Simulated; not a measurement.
# Racah parameters and Slater integrals from the screened Au d interactions of cubic KAuF₃

DFT+U and multiplet programs usually describe a d shell by two or three parameters, as if the shell belonged to a free atom. The screened interaction in a crystal need not comply. The test case here is a hypothetical KAuF₃ in the ideal cubic perovskite structure, treated without spin polarisation. Two exchange elements and one direct element of its Au d shell fix Racah's $A$, $B$ and $C$, and elements within the t₂g and e_g sets then test the spherical form. The first attempt below contains an error, which a later check exposes and which is then put right.

## From the Coulomb law to three integrals

Let all five orbitals share one radial function $R(r)$, and write them as $R\,d_m/\sqrt{4\pi}$, with real angular functions whose mean square over the sphere is one:

$$d_{xy}=\sqrt{15}\,xy,\quad d_{x^2-y^2}=\tfrac{\sqrt{15}}{2}(x^2-y^2),\quad d_{z^2}=\tfrac{\sqrt5}{2}(3z^2-1),$$

where $x,y,z$ are components of a unit vector; $d_{xz}$ and $d_{yz}$ follow by rotation. The starting point is

$$\frac{1}{r_{12}}=\sum_k\frac{r_<^k}{r_>^{k+1}}\,\frac{4\pi}{2k+1}\sum_q Y_{kq}^*(1)\,Y_{kq}(2).$$

The exchange element is the interaction of the product density $P=d_md_{m'}$ with itself. If $P_k$ is the part of $P$ with angular momentum $k$, and angle brackets denote the average over the sphere,

$$J_{m,m'}=\sum_{k=0,2,4}\frac{\langle P_k^2\rangle}{2k+1}F^k,\qquad F^k=\frac{e^2}{4\pi\varepsilon_0}\iint R^2(r_1)R^2(r_2)\frac{r_<^k}{r_>^{k+1}}\,r_1^2r_2^2\,dr_1dr_2 .$$

Setting $P=d_m^2$ gives $U_{m,m}$. A screened interaction that depends only on $|\mathbf r-\mathbf r'|$ changes the radial kernel but not the angular factors.

The averages follow from $\langle x^{2a}y^{2b}z^{2c}\rangle=(2a-1)!!\,(2b-1)!!\,(2c-1)!!/(2a+2b+2c+1)!!$. For every pair of different orbitals they give $\langle P^2\rangle=5/7$ and $P_0=0$. The $k=2$ part is found by projection, and $k=4$ takes the rest:

- $x^2-y^2$ with $xy$: $x^3y-xy^3$ satisfies Laplace's equation, so $P$ is purely $k=4$.
- $z^2$ with $xy$: $\langle d_{z^2}d_{xy}^2\rangle=-2\sqrt5/7$, so $\langle P_2^2\rangle=20/49$ and $\langle P_4^2\rangle=15/49$.
- $xy$ with $xz$: $\langle d_{xy}d_{xz}d_{yz}\rangle=\sqrt{15}/7$, so the parts are $15/49$ and $20/49$.
- $z^2$ with $xz$: $\langle d_{z^2}d_{xz}^2\rangle=\sqrt5/7$, so the parts are $5/49$ and $30/49$.

With Racah's combinations

$$A=F^0-\frac{F^4}{9},\quad B=\frac{F^2}{49}-\frac{5F^4}{441},\quad C=\frac{35F^4}{441},$$

these become

$$J_{x^2-y^2,xy}=C,\quad J_{z^2,xy}=4B+C,\quad J_{xy,xz}=3B+C,\quad J_{z^2,xz}=B+C .$$

A rotation by 45° about $z$ turns $xy$ into $x^2-y^2$. It gives $J_{z^2,x^2-y^2}=4B+C$ and $J_{x^2-y^2,xz}=3B+C$.

For the direct element, $\langle d_{xy}^4\rangle=15/7$ divides into $1$, $20/49$ and $36/49$ for $k=0,2,4$. The orbital $z^2$ gives the same three parts, since $\langle d_{z^2}^3\rangle=2\sqrt5/7$ and $\langle d_{z^2}^4\rangle=15/7$. Hence

$$U_{m,m}=F^0+\frac{4F^2}{49}+\frac{36F^4}{441}=A+4B+3C .$$

Finally, $(d_{xy}+d_{xz})/\sqrt2$ is a rotated t₂g orbital and has the same self-interaction $U$. Expanding it gives $U=\tfrac12U+\tfrac12U'+J$, the odd terms vanishing by reflection, so $U'=U-2J$.

## Parameters from three elements

| quantity | symbol | value | unit | origin |
| --- | --- | --- | --- | --- |
| exchange element between x²−y² and xy | $J_{x^2-y^2,xy}$ | 0.234 | eV | computed [1] |
| exchange element between z² and xy | $J_{z^2,xy}$ | 0.351 | eV | computed [1] |
| direct element within one t₂g orbital | $U_{xy,xy}$ | 4.680 | eV | computed [1] |
| bare direct element within a t₂g orbital, a measure of its compactness | $V_{xy,xy}$ | 12.62 | eV | computed [1] |
| the same within an e_g orbital | $V_{z^2,z^2}$ | 12.73 | eV | computed [1] |

[1] Computed: unnamed code, constrained RPA on LDA, plane waves, PAW.

The first exchange element is $C$ itself:

$$C=J_{x^2-y^2,xy}=0.234\ \text{eV}.$$

The second gives $B$, and the direct element gives $A$:

$$B=\frac{J_{z^2,xy}-J_{x^2-y^2,xy}}{4}=\frac{0.351-0.234}{4}=0.0292\ \text{eV},$$

$$A=U_{xy,xy}-4B-3C=4.680-4\times0.0292-3\times0.234=3.861\ \text{eV}.$$

Inverting Racah's combinations,

$$F^4=\frac{441\,C}{35}=\frac{441\times0.234}{35}=2.95\ \text{eV},$$

$$F^2=49B+7C=49\times0.0292+7\times0.234=3.07\ \text{eV},$$

$$F^0=A+\frac{F^4}{9}=3.861+\frac{2.95}{9}=4.19\ \text{eV},\qquad \frac{F^4}{F^2}=\frac{2.95}{3.07}=0.961 .$$

## A Hund coupling for DFT+U

A DFT+U input also wants one exchange parameter for the whole shell. Kanamori's $J$, the exchange between two t₂g orbitals, seems to be that parameter:

$$J=3B+C=3\times0.0292+0.234=0.322\ \text{eV}.$$

The program will turn this number back into Slater integrals through $F^2+F^4=14J$, which gives about 4.5 eV. The integrals found above add up to 6.02 eV. The shell would therefore enter the program with only about three quarters of its anisotropic interaction, and its multiplet splittings would be too small by about that factor.

The fault lies in the choice of average. The DFT+U parameter $J_S$ is defined by setting the mean of $U_{m,m'}-J_{m,m'}$ over different orbitals equal to $F^0-J_S$. Since $\sum_{m'}d_{m'}^2=5$ is constant, $\sum_{m'}U_{m,m'}=5F^0$, and the definition becomes

$$J_S=\bar J+\frac{U_{m,m}-F^0}{4}.$$

The ten pairs sum to $25B+10C$, so $\bar J=\tfrac52B+C$. The second term is $B+\tfrac25C$, and

$$J_S=\frac72B+\frac75C=\frac{F^2+F^4}{14}=\frac{3.07+2.95}{14}=0.430\ \text{eV}.$$

The value 0.322 eV remains correct as the exchange between two t₂g orbitals.

## Predictions for the other elements

$$J_{xy,xz}=3B+C=3\times0.0292+0.234=0.322\ \text{eV}$$

$$J_{z^2,x^2-y^2}=4B+C=4\times0.0292+0.234=0.351\ \text{eV}$$

$$U'_{xy,xz}=U_{xy,xy}-2J_{xy,xz}=4.680-2\times0.322=4.036\ \text{eV}$$

$$U_{z^2,z^2}=A+4B+3C=3.861+4\times0.0292+3\times0.234=4.680\ \text{eV}$$

The last value repeats the t₂g input, as it must for a sphere. The reference elements come from the same constrained RPA treatment as the inputs, so the comparison tests the spherical form and not the accuracy of the RPA.

| quantity | model | reference value | unit | model less reference |
| --- | --- | --- | --- | --- |
| exchange between t₂g orbitals | 0.322 | 0.321 (a) | eV | +0.0010 (+0.3 %) |
| exchange between e_g orbitals | 0.351 | 0.395 (a) | eV | −0.0440 (−11.1 %) |
| direct element between t₂g orbitals | 4.036 | 3.965 (a) | eV | +0.071 (+1.8 %) |
| direct element within an e_g orbital | 4.680 | 4.630 (a) | eV | +0.050 (+1.1 %) |

(a) Full calculation, as in [1].

## What the Au shell shows

The t₂g exchange agrees within rounding, but this does not make the t₂g shell spherical. In the full calculation $U-U'$ between t₂g orbitals is about 0.72 eV, while $2J$ is only about 0.64 eV. The e_g exchange also exceeds its spherical value, and both excesses are somewhat more than a tenth.

Symmetry shows what these two cases share. The product densities behind the two exchange inputs and the t₂g exchange are odd under a mirror plane through each Au–F bond, so they carry no net charge on any fluorine. The density $d_{z^2}d_{x^2-y^2}$, and the difference $d_{xy}^2-d_{xz}^2$ that governs $U-U'$, are even and may carry such charge. Without anion orbitals in the model, the d functions have tails on fluorine that supply it. This charge has the sign of the neighbouring Au lobe and repels both that lobe and itself, which argues for the larger elements found. Screening by charge moved between fluorines would act on the same two densities but lower them. The full calculation shows both excesses already in the bare interaction, where they are larger, so they come from the shape of the orbitals and screening reduces them.

The small miss in the e_g direct element has another origin. The bare element is slightly larger for e_g than for t₂g, so a wider e_g orbital is not the reason for its smaller $U$. Screening removes about 8.1 eV from the e_g element and about 7.9 eV from the t₂g element.

The ratio $F^4/F^2$ also departs from the atom, where it is roughly 0.6 to 0.7. For a bare Coulomb interaction it reaches one only if all the charge sits at a single radius. The value here is better read as a sign that screening weakens the $k=2$ part more than the $k=4$ part. It is also a soft number: taking $B$ from the e_g exchange instead would raise $F^2$ by about half an electronvolt and lower the ratio.

The screened Au d shell thus obeys the atomic relations only in part. The two direct elements compared here follow them to within 2 %, and the others in the full calculation to within about 4 %, while quadrupoles pointing along the Au–F bonds interact more strongly than a sphere allows. For DFT+U this matters little if $J_S$ is taken as $\tfrac75\bar J$, because only one pair in ten is of the e_g–e_g kind and its miss shifts $J_S$ by less than 0.01 eV. A multiplet calculation that resolves the e_g states should use the separate elements. All these values belong to this d-only model and its energy window, and to the undistorted, non-magnetic cell.

Measured cost of this study's runs, whether or not they are used above (LDA, KAuF3, 5 atoms, k-mesh 6×6×6, cutoff 420 eV), all on 4 threads of Arm Neoverse V2, shared host:

| run | screening k-mesh | wall time |
| --- | --- | --- |
| cell relaxation | – | 4.8 s |
| SCF and constrained RPA | 4×4×4 | 66 s |
